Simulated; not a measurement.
### Y2COS MXene monolayer in a perpendicular field

The cell holds 5 atoms: 1 S, 2 Y, 1 C and 1 O. Cell: a = 3.563 Å, b = 3.563 Å, c = 23.442 Å, α = 90.0°, β = 90.0°, γ = 120.0°. Vacuum lies along c.

```yaml
method: plane-wave DFT, PBEsol-D3(BJ), built-in PAW (and 9 further levels or steps)
program: unnamed code
settings_of_one_run: cutoff 420 eV, 18×18×1 k-mesh, smearing width 0.05 eV, 1 layers, stack Y2COS MXene monolayer, PAW set soft 2
cost: 16 runs, 3 min in all on 4 threads of Intel Xeon Platinum 8488C (Sapphire Rapids), shared host (the runs of this entry)
notes: The program’s warnings: xc potential rough in thin density. Across the functionals the thickness runs from 6.80 to 6.90 Å; those runs use a coarser k-mesh, so they are to be compared with each other. There is no gap over 0.03 eV, with or without the field. The main runs have no spin polarisation; a magnetic state could lie lower and would change these results. Spin-orbit coupling is left out. The MXene’s terminations sit over the metal atoms of its far layer; the site over carbon or nitrogen, which some compounds prefer, was not run.
gap_without_field: none
work_function_upper_face: 5.34 eV
step_between_the_vacuum_levels: -1.42 eV
equivalent_conductor_thickness_atoms_held: 6.88 Å
equivalent_conductor_thickness_lda: 6.90 Å
equivalent_conductor_thickness_pbe: 6.90 Å
equivalent_conductor_thickness_r2scan: 6.83 Å
equivalent_conductor_thickness_hse06: 6.80 Å
```

The induced dipole equals that of a perfect conductor 6.88 Å thick, while the outer atoms lie 5.44 Å apart. The two faces differ: the vacuum level above lies 1.42 eV lower than the one below.

[Logs are printed without paths, hosts, clocks, repeated set-up lines and the standing remarks that a program may print on its own settings, such as how far it seeks lower states.]

[Hosts, paths, dates, database ids (printed as entryN), source tags and the programs' standing remarks are cut or masked in the printed files.]

[Maps of the electrostatic potential energy from the program leave out the sawtooth potential of an applied field or a dipole correction, so their vacuum need not be flat; planar profiles and work functions include it.]
